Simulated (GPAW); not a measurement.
**Work function of H-GaAs-H chair monolayer at several levels**

Aim: the work function of both faces of H-GaAs-H chair monolayer, and its spread over functionals and bases. Where a layer proves gapped, the work function hangs on where the smearing puts the Fermi level, and the band edges take its place.

Method: GPAW, PAW setups; layer in a repeated cell with vacuum, relaxation of atoms and in-plane cell, in the first sound run; inputs show where later runs differ, in GPAW 26.7.0.

Most raw output is cut from this account.

## Step 1: The starting structure

The cell holds 4 atoms: 2 H, 1 As and 1 Ga. Its edges and angles: a = 3.977 Å, b = 3.977 Å, c = 21.833 Å, α = 90.0°, β = 90.0°, γ = 120.0°. Vacuum lies along c.

## Step 2: Relaxing the atoms

The atoms are relaxed first, since the surface dipole, and with it the work function, follows the positions of the outer layers.

run.py

```python
import json
import numpy as np
from ase import Atoms
from ase.filters import FrechetCellFilter
from ase.optimize import BFGS
from gpaw import GPAW, PW

slab = Atoms(
    ['H', 'As', 'Ga', 'H'],
    positions=[
        [1.98825, 1.14792, 9.00000],
        [1.98825, 1.14792, 10.50000],
        [-0.00000, 2.29583, 11.30333],
        [-0.00000, 2.29583, 12.83333]],
    cell=[[3.9765, 0.0, 0.0], [-1.98825, 3.44375, 0.0], [0.0, 0.0, 21.8333]],
    pbc=[True, True, True])

slab.calc = GPAW(mode=PW(600), xc='PBE', kpts={'size': (9, 9, 1), 'gamma': True},
                 occupations={'name': 'fermi-dirac', 'width': 0.05}, nbands='200%',
                 convergence={'density': 1e-05}, maxiter=200,
                 symmetry={'tolerance': 1e-3}, txt='slab.txt')
result = {}
# The in-plane cell is free; stress needs a cell that repeats along all three vectors
path = []
opt = BFGS(FrechetCellFilter(slab, mask=[1, 1, 0, 0, 0, 1]), maxstep=0.2)
opt.attach(lambda: path.append((slab.get_potential_energy(), slab.positions.tolist(), slab.get_forces().tolist())))
result['relaxed'] = bool(opt.run(fmax=0.02, steps=45))
result['path'] = path
result['cell'] = slab.cell.tolist()
print('in-plane lattice', slab.cell.cellpar().round(4)[[0, 1, 5]])
energy = slab.get_potential_energy()
fermi = slab.calc.get_fermi_level()
v = slab.calc.get_electrostatic_potential().mean((0, 1)) - fermi
n = slab.calc.get_pseudo_density().mean((0, 1))
L = slab.cell[2, 2]
z = np.arange(len(v)) * L / len(v)
low, high = slab.positions[:, 2].min(), slab.positions[:, 2].max()
below, above = np.interp([low - 6.8, high + 6.8], z, v)
slopes = [np.interp(x, z, np.gradient(v, z)) for x in (low - 6.8, high + 6.8)]
eps = np.array([[slab.calc.get_eigenvalues(k, s) for k in range(len(slab.calc.get_ibz_k_points()))]
                for s in range(slab.calc.get_number_of_spins())]) - fermi
top, bottom = eps[eps < 0].max(), eps[eps > 0].min()
dipole = slab.get_dipole_moment()[2]
print(f'energy {energy:.4f} eV, Fermi level {fermi:.4f} eV, dipole {dipole:.5f} e A')
print(f'potential 6.8 A off the faces, from the Fermi level: lower {below:.4f} eV, upper {above:.4f} eV')
print(f'slope of the potential there: lower {slopes[0]:.5f}, upper {slopes[1]:.5f} eV/A')
print(f'nearest levels on the mesh: {top:.4f} and {bottom:.4f} eV')
print('magnetic moment', round(slab.get_magnetic_moment(), 3))
result.update(energy=energy, fermi=fermi, dipole=dipole, below=below, above=above, slopes=slopes, edges=[top, bottom],
              z=z.tolist(), v=v.tolist(), n=n.tolist(), positions=slab.positions.tolist(),
              forces=slab.get_forces(apply_constraint=False).tolist(), moments=slab.get_magnetic_moments().tolist())
json.dump(result, open('result.json', 'w'))
```

Run with:

```console
OMP_NUM_THREADS=1 OPENBLAS_NUM_THREADS=1 python run.py
```

Wall time 3.5 min (1 thread of Arm Neoverse V2, shared host); peak memory 0.39 GiB.

This step gave:

| Property | Result |
| --- | --- |
| dipole along the normal | -0.1257 e·Å |
| levels nearest the Fermi level on the mesh | -0.8425, 0.8060 eV from the Fermi level |

Electrostatic potential energy of an electron (without an applied field's), less the Fermi level, planar mean against z:

| z (Å) | electrostatic potential energy of an electron (without an applied field's), less the Fermi level, planar mean (eV) |
| --- | --- |
| 0.0 | 4.55 |
| 0.5 | 4.52 |
| 1.0 | 4.48 |
| 1.5 | 4.45 |
| 2.0 | 4.41 |
| 2.5 | 4.38 |
| 3.0 | 4.34 |
| 3.5 | 4.30 |
| 4.0 | 4.27 |
| 4.5 | 4.23 |
| 5.0 | 4.20 |
| 5.5 | 4.16 |
| 6.0 | 4.13 |
| 6.5 | 4.09 |
| 7.0 | 4.05 |
| 7.5 | 3.99 |
| 8.0 | 3.86 |
| 8.5 | 3.37 |
| 9.0 | 2.05 |
| 9.5 | 1.87 |
| 10.0 | -3.58 |
| 10.5 | -12.1 |
| 11.0 | -10.9 |
| 11.5 | -6.96 |
| 12.0 | 0.266 |
| 12.5 | 3.13 |
| 13.0 | 3.31 |
| 13.5 | 4.69 |
| 14.0 | 5.01 |
| 14.5 | 5.06 |
| 15.0 | 5.04 |
| 15.5 | 5.01 |
| 16.0 | 4.97 |
| 16.5 | 4.94 |
| 17.0 | 4.90 |
| 17.5 | 4.86 |
| 18.0 | 4.83 |
| 18.5 | 4.79 |
| 19.0 | 4.76 |
| 19.5 | 4.72 |
| 20.0 | 4.69 |
| 20.5 | 4.65 |
| 21.0 | 4.61 |
| 21.5 | 4.58 |

The pseudo valence density, planar mean oscillates, so the rows of the table below give means over windows of 0.5 Å about each position, cut where the curve ends. Its maxima inside the range that stand out by 2 % of the span (Å: e/Å³): 10.13: 0.220, 10.83: 0.312, 11.70: 0.142. Its minima: 10.48: 0.199, 11.35: 0.105.

Table of pseudo valence density, planar mean by z; means over each step:

z (Å), pseudo valence density, planar mean (e/Å³) and a bar:
```
      6.0      0.000 
      6.5      0.000 
      7.0      0.000 
      7.5      0.002 
      8.0      0.008 #
      8.5      0.033 ####
      9.0      0.089 ###########
      9.5      0.125 ###############
     10.0      0.197 ########################
     10.5      0.228 ############################
     11.0      0.244 ##############################
     11.5      0.126 ###############
     12.0      0.123 ###############
     12.5      0.094 ############
     13.0      0.074 #########
     13.5      0.025 ###
     14.0      0.006 #
     14.5      0.001 
     15.0      0.000 
     15.5      0.000 
     16.0      0.000
```

The relaxation lowered the energy of the cell by 0.0857 eV (energies extrapolated to zero smearing; the optimiser's log prints free energies). The largest force left on a free atom is 0.020 eV/Å.

## Step 3: Plane waves, PBE

The work function is the vacuum plateau of the electrostatic potential less the Fermi level; a dipole layer lets the two faces have plateaus of their own.

This step: GPAW, PAW setups; slab in vacuum (GPAW 26.7.0).

The cell differs from the one that the last finished run ended in (c 21.833 → 21.906 Å).

Edit run.py of step 2 so:

```diff
@@ -3,4 +3,2 @@
 from ase import Atoms
-from ase.filters import FrechetCellFilter
-from ase.optimize import BFGS
 from gpaw import GPAW, PW
@@ -10,22 +8,15 @@
     positions=[
-        [1.98825, 1.14792, 9.00000],
-        [1.98825, 1.14792, 10.50000],
-        [-0.00000, 2.29583, 11.30333],
-        [-0.00000, 2.29583, 12.83333]],
-    cell=[[3.9765, 0.0, 0.0], [-1.98825, 3.44375, 0.0], [0.0, 0.0, 21.8333]],
-    pbc=[True, True, True])
+        [2.04936, 1.18320, 9.00000],
+        [2.04936, 1.18320, 10.52845],
+        [0.00000, 2.36639, 11.31283],
+        [0.00000, 2.36639, 12.90643]],
+    cell=[[4.09872, -0.0, 0.0], [-2.04936, 3.5496, 0.0], [0.0, 0.0, 21.9064]],
+    pbc=[True, True, False])
 
-slab.calc = GPAW(mode=PW(600), xc='PBE', kpts={'size': (9, 9, 1), 'gamma': True},
+slab.calc = GPAW(mode=PW(500), xc='PBE', kpts={'size': (9, 9, 1), 'gamma': True},
                  occupations={'name': 'fermi-dirac', 'width': 0.05}, nbands='200%',
                  convergence={'density': 1e-05}, maxiter=200,
+                 poissonsolver={'dipolelayer': 'xy'},
                  symmetry={'tolerance': 1e-3}, txt='slab.txt')
 result = {}
-# The in-plane cell is free; stress needs a cell that repeats along all three vectors
-path = []
-opt = BFGS(FrechetCellFilter(slab, mask=[1, 1, 0, 0, 0, 1]), maxstep=0.2)
-opt.attach(lambda: path.append((slab.get_potential_energy(), slab.positions.tolist(), slab.get_forces().tolist())))
-result['relaxed'] = bool(opt.run(fmax=0.02, steps=45))
-result['path'] = path
-result['cell'] = slab.cell.tolist()
-print('in-plane lattice', slab.cell.cellpar().round(4)[[0, 1, 5]])
 energy = slab.get_potential_energy()
```

It took 17 s on 1 thread; peak memory 0.26 GiB.

This step gave:

```yaml
dipole_along_the_normal: -0.1038 e·Å
levels_nearest_the_fermi_level_on_the_mesh: -0.8434, 0.8054 eV from the Fermi level
upper_work_function: 5.200 eV
lower_work_function: 3.912 eV
upper_ionisation_energy: 6.043 eV
```

Electrostatic potential energy of an electron (without an applied field's), less the Fermi level, planar mean against z:

z (Å), electrostatic potential energy of an electron (without an applied field's), less the Fermi level, planar mean (eV) and a bar from the least value:
```
      0.0        4.6 #############################
      0.5        3.9 ############################
      1.0        3.9 ############################
      1.5        3.9 ############################
      2.0        3.9 ############################
      2.5        3.9 ############################
      3.0        3.9 ############################
      3.5        3.9 ############################
      4.0        3.9 ############################
      4.5        3.9 ############################
      5.0        3.9 ############################
      5.5        3.9 ############################
      6.0        3.9 ############################
      6.5        3.9 ############################
      7.0        3.9 ############################
      7.5        3.9 ############################
      8.0        3.8 ############################
      8.5        3.4 ###########################
      9.0        2.1 ########################
      9.5        2.0 ########################
     10.0       -3.1 ###############
     10.5      -11.9 
     11.0      -11.0 ##
     11.5       -7.4 ########
     12.0        0.0 #####################
     12.5        3.1 ##########################
     13.0        3.2 ###########################
     13.5        4.7 #############################
     14.0        5.1 ##############################
     14.5        5.2 ##############################
     15.0        5.2 ##############################
     15.5        5.2 ##############################
     16.0        5.2 ##############################
     16.5        5.2 ##############################
     17.0        5.2 ##############################
     17.5        5.2 ##############################
     18.0        5.2 ##############################
     18.5        5.2 ##############################
     19.0        5.2 ##############################
     19.5        5.2 ##############################
     20.0        5.2 ##############################
     20.5        5.2 ##############################
     21.0        5.2 ##############################
     21.5        5.2 ##############################
```

The pseudo valence density, planar mean oscillates, so the rows of the table below give means over windows of 0.5 Å about each position, cut where the curve ends. Its maxima inside the range that stand out by 2 % of the span (Å: e/Å³): 10.22: 0.217, 10.95: 0.303, 11.87: 0.142. Its minima: 10.41: 0.195, 11.50: 0.108.

The pseudo valence density, planar mean by z; means over each step:

z (Å), pseudo valence density, planar mean (e/Å³) and a bar:
```
      6.0      0.000 
      6.5      0.000 
      7.0      0.000 
      7.5      0.001 
      8.0      0.007 #
      8.5      0.031 ####
      9.0      0.087 ##########
      9.5      0.123 ###############
     10.0      0.194 #######################
     10.5      0.223 ###########################
     11.0      0.251 ##############################
     11.5      0.127 ###############
     12.0      0.125 ###############
     12.5      0.095 ###########
     13.0      0.076 #########
     13.5      0.027 ###
     14.0      0.006 #
     14.5      0.001 
     15.0      0.000 
     15.5      0.000 
     16.0      0.000
```

The layer is gapped, so the Fermi level lies somewhere inside the gap, set by smearing and numerics, and these work functions are no property of the material; the band edges below the vacuum level are. The potential is flat to 4.7e-4 eV/Å where it is read, so the vacuum is wide enough.

## Step 4: Self-consistent run: xc = "RPBE"

The same geometry under RPBE, to see how far the functional moves the levels against the vacuum.

Edit run.py of step 3 so:

```diff
@@ -15,3 +15,3 @@
 
-slab.calc = GPAW(mode=PW(500), xc='PBE', kpts={'size': (9, 9, 1), 'gamma': True},
+slab.calc = GPAW(mode=PW(500), xc='RPBE', kpts={'size': (9, 9, 1), 'gamma': True},
                  occupations={'name': 'fermi-dirac', 'width': 0.05}, nbands='200%',
```

Elapsed: 18 s, on 1 thread; peak memory 0.26 GiB.

This step gave:

| Quantity | Value |
| --- | --- |
| dipole along the normal | -0.1057 e·Å |
| levels nearest the Fermi level on the mesh | -0.8848, 0.8482 eV from the Fermi level |
| upper work function | 5.132 eV |
| lower work function | 3.820 eV |
| upper ionisation energy | 6.017 eV |

Table of electrostatic potential energy of an electron (without an applied field's), less the Fermi level, planar mean by z:

| z (Å) | electrostatic potential energy of an electron (without an applied field's), less the Fermi level, planar mean (eV) |
| --- | --- |
| 0 | 4.48 |
| 1 | 3.82 |
| 2 | 3.82 |
| 3 | 3.82 |
| 4 | 3.82 |
| 5 | 3.82 |
| 6 | 3.82 |
| 7 | 3.81 |
| 8 | 3.70 |
| 9 | 1.95 |
| 10 | -3.24 |
| 11 | -11.2 |
| 12 | -0.185 |
| 13 | 3.16 |
| 14 | 5.02 |
| 15 | 5.13 |
| 16 | 5.13 |
| 17 | 5.13 |
| 18 | 5.13 |
| 19 | 5.13 |
| 20 | 5.13 |
| 21 | 5.13 |

The pseudo valence density, planar mean oscillates, so the rows of the table below give means over windows of 0.5 Å about each position, cut where the curve ends. Its maxima inside the range that stand out by 2 % of the span (Å: e/Å³): 10.22: 0.217, 10.95: 0.303, 11.87: 0.141. Its minima: 10.41: 0.196, 11.50: 0.108.

The pseudo valence density, planar mean by z; means over each step:

z (Å), pseudo valence density, planar mean (e/Å³) and a bar:
```
      6.0      0.000 
      6.5      0.000 
      7.0      0.000 
      7.5      0.002 
      8.0      0.007 #
      8.5      0.031 ####
      9.0      0.087 ##########
      9.5      0.123 ###############
     10.0      0.193 #######################
     10.5      0.223 ###########################
     11.0      0.251 ##############################
     11.5      0.127 ###############
     12.0      0.124 ###############
     12.5      0.094 ###########
     13.0      0.077 #########
     13.5      0.027 ###
     14.0      0.006 #
     14.5      0.001 
     15.0      0.000 
     15.5      0.000 
     16.0      0.000
```

Force by atom:

| atom | x (eV/Å) | y (eV/Å) | z (eV/Å) | size |
| --- | --- | --- | --- | --- |
| H1 | 0.0000 | 0.0000 | -0.0528 | 0.0528 |
| As2 | 0.0000 | 0.0000 | -0.0874 | 0.0874 |
| Ga3 | 0.0000 | 0.0000 | 0.0564 | 0.0564 |
| H4 | 0.0000 | 0.0000 | 0.0837 | 0.0837 |

The highest filled level lies 0.885 eV under the Fermi level, so the ionisation energy from the upper face is 5.132 + 0.885 = 6.017 eV, against 6.043 eV in the base run.

## Step 5: OptPBE vdW: xc = "optPBE-vdW"

The same geometry under optPBE-vdW, to see how far the functional moves the levels against the vacuum (the van der Waals functionals take revPBE setups).

Edit run.py of step 4 so:

```diff
@@ -15,3 +15,3 @@
 
-slab.calc = GPAW(mode=PW(500), xc='RPBE', kpts={'size': (9, 9, 1), 'gamma': True},
+slab.calc = GPAW(mode=PW(500), xc='optPBE-vdW', kpts={'size': (9, 9, 1), 'gamma': True},
                  occupations={'name': 'fermi-dirac', 'width': 0.05}, nbands='200%',
```

Wall time 29 s (1 thread); peak memory 0.6 GiB.

This step gave:

```yaml
dipole_along_the_normal: -0.1044 e·Å
levels_nearest_the_fermi_level_on_the_mesh: -0.8328, 0.7947 eV from the Fermi level
upper_work_function: 5.428 eV
lower_work_function: 4.132 eV
upper_ionisation_energy: 6.261 eV
```

The electrostatic potential energy of an electron (without an applied field's), less the Fermi level, planar mean by z:

| z (Å) | electrostatic potential energy of an electron (without an applied field's), less the Fermi level, planar mean (eV) |
| --- | --- |
| 0.0 | 4.78 |
| 0.5 | 4.13 |
| 1.0 | 4.13 |
| 1.5 | 4.13 |
| 2.0 | 4.13 |
| 2.5 | 4.13 |
| 3.0 | 4.13 |
| 3.5 | 4.13 |
| 4.0 | 4.13 |
| 4.5 | 4.13 |
| 5.0 | 4.13 |
| 5.5 | 4.13 |
| 6.0 | 4.13 |
| 6.5 | 4.13 |
| 7.0 | 4.13 |
| 7.5 | 4.10 |
| 8.0 | 4.00 |
| 8.5 | 3.56 |
| 9.0 | 2.19 |
| 9.5 | 2.03 |
| 10.0 | -3.09 |
| 10.5 | -11.9 |
| 11.0 | -11.0 |
| 11.5 | -7.39 |
| 12.0 | -0.0271 |
| 12.5 | 3.18 |
| 13.0 | 3.40 |
| 13.5 | 4.91 |
| 14.0 | 5.31 |
| 14.5 | 5.40 |
| 15.0 | 5.42 |
| 15.5 | 5.43 |
| 16.0 | 5.43 |
| 16.5 | 5.43 |
| 17.0 | 5.43 |
| 17.5 | 5.43 |
| 18.0 | 5.43 |
| 18.5 | 5.43 |
| 19.0 | 5.43 |
| 19.5 | 5.43 |
| 20.0 | 5.43 |
| 20.5 | 5.43 |
| 21.0 | 5.43 |
| 21.5 | 5.39 |

The highest filled level lies 0.833 eV under the Fermi level, so the ionisation energy from the upper face is 5.428 + 0.833 = 6.261 eV, against 6.043 eV in the base run.

## Step 6: Self-consistent run: xc = "LDA"

The same geometry under LDA, to see how far the functional moves the levels against the vacuum.

Edit run.py of step 5 so:

```diff
@@ -15,3 +15,3 @@
 
-slab.calc = GPAW(mode=PW(500), xc='optPBE-vdW', kpts={'size': (9, 9, 1), 'gamma': True},
+slab.calc = GPAW(mode=PW(500), xc='LDA', kpts={'size': (9, 9, 1), 'gamma': True},
                  occupations={'name': 'fermi-dirac', 'width': 0.05}, nbands='200%',
```

Run time: 16 s. Hardware: 1 thread; peak memory 0.25 GiB.

This step gave:

```
dipole along the normal                    : -0.09977 e·Å
levels nearest the Fermi level on the mesh : -0.7679, 0.7299 eV from the Fermi level
upper work function                        : 5.371 eV
upper ionisation energy                    : 6.139 eV
```

Electrostatic potential energy of an electron (without an applied field's), less the Fermi level, planar mean against z:

| z (Å) | electrostatic potential energy of an electron (without an applied field's), less the Fermi level, planar mean (eV) |
| --- | --- |
| 0 | 4.75 |
| 1 | 4.13 |
| 2 | 4.13 |
| 3 | 4.13 |
| 4 | 4.13 |
| 5 | 4.13 |
| 6 | 4.13 |
| 7 | 4.13 |
| 8 | 4.02 |
| 9 | 2.29 |
| 10 | -2.72 |
| 11 | -10.6 |
| 12 | 0.373 |
| 13 | 3.43 |
| 14 | 5.26 |
| 15 | 5.37 |
| 16 | 5.37 |
| 17 | 5.37 |
| 18 | 5.37 |
| 19 | 5.37 |
| 20 | 5.37 |
| 21 | 5.37 |

The highest filled level lies 0.768 eV under the Fermi level, so the ionisation energy from the upper face is 5.371 + 0.768 = 6.139 eV, against 6.043 eV in the base run.

## Step 7: Self-consistent run: xc = "vdW-DF2"

The same geometry under vdW-DF2, to see how far the functional moves the levels against the vacuum (the van der Waals functionals take revPBE setups).

Edit run.py of step 6 so:

```diff
@@ -15,3 +15,3 @@
 
-slab.calc = GPAW(mode=PW(500), xc='LDA', kpts={'size': (9, 9, 1), 'gamma': True},
+slab.calc = GPAW(mode=PW(500), xc='vdW-DF2', kpts={'size': (9, 9, 1), 'gamma': True},
                  occupations={'name': 'fermi-dirac', 'width': 0.05}, nbands='200%',
```

Run time: 32 s. Hardware: 1 thread; peak memory 0.6 GiB.

Numbers from this step:

| Property | Result |
| --- | --- |
| dipole along the normal | -0.1040 e·Å |
| levels nearest the Fermi level on the mesh | -0.7529, 0.7155 eV from the Fermi level |
| upper work function | 5.656 eV |
| lower work function | 4.365 eV |
| upper ionisation energy | 6.409 eV |

Table of electrostatic potential energy of an electron (without an applied field's), less the Fermi level, planar mean by z:

| z (Å) | electrostatic potential energy of an electron (without an applied field's), less the Fermi level, planar mean (eV) |
| --- | --- |
| 0 | 5.01 |
| 1 | 4.37 |
| 2 | 4.37 |
| 3 | 4.37 |
| 4 | 4.37 |
| 5 | 4.37 |
| 6 | 4.36 |
| 7 | 4.36 |
| 8 | 4.24 |
| 9 | 2.35 |
| 10 | -3.10 |
| 11 | -11.0 |
| 12 | 0.00291 |
| 13 | 3.59 |
| 14 | 5.54 |
| 15 | 5.65 |
| 16 | 5.66 |
| 17 | 5.66 |
| 18 | 5.66 |
| 19 | 5.66 |
| 20 | 5.66 |
| 21 | 5.66 |

The highest filled level lies 0.753 eV under the Fermi level, so the ionisation energy from the upper face is 5.656 + 0.753 = 6.409 eV, against 6.043 eV in the base run.

## Step 8: Self-consistent run: xc = "revPBE"

The same geometry under revPBE, to see how far the functional moves the levels against the vacuum.

Edit run.py of step 7 so:

```diff
@@ -15,3 +15,3 @@
 
-slab.calc = GPAW(mode=PW(500), xc='vdW-DF2', kpts={'size': (9, 9, 1), 'gamma': True},
+slab.calc = GPAW(mode=PW(500), xc='revPBE', kpts={'size': (9, 9, 1), 'gamma': True},
                  occupations={'name': 'fermi-dirac', 'width': 0.05}, nbands='200%',
```

Elapsed: 18 s, on 1 thread; peak memory 0.26 GiB.

This step gave:

| Property | Result |
| --- | --- |
| dipole along the normal | -0.1053 e·Å |
| levels nearest the Fermi level on the mesh | -0.8788, 0.8424 eV from the Fermi level |
| upper work function | 5.122 eV |
| lower work function | 3.815 eV |
| upper ionisation energy | 6.001 eV |

The highest filled level lies 0.879 eV under the Fermi level, so the ionisation energy from the upper face is 5.122 + 0.879 = 6.001 eV, against 6.043 eV in the base run.

(Part 1 of 2 ends here.)

[Logs are printed without paths, hosts, clocks, repeated set-up lines and the standing remarks that a program may print on its own settings, such as how far it seeks lower states.]

[Hosts, paths, dates, database ids (printed as entryN), source tags and the programs' standing remarks are cut or masked in the printed files.]
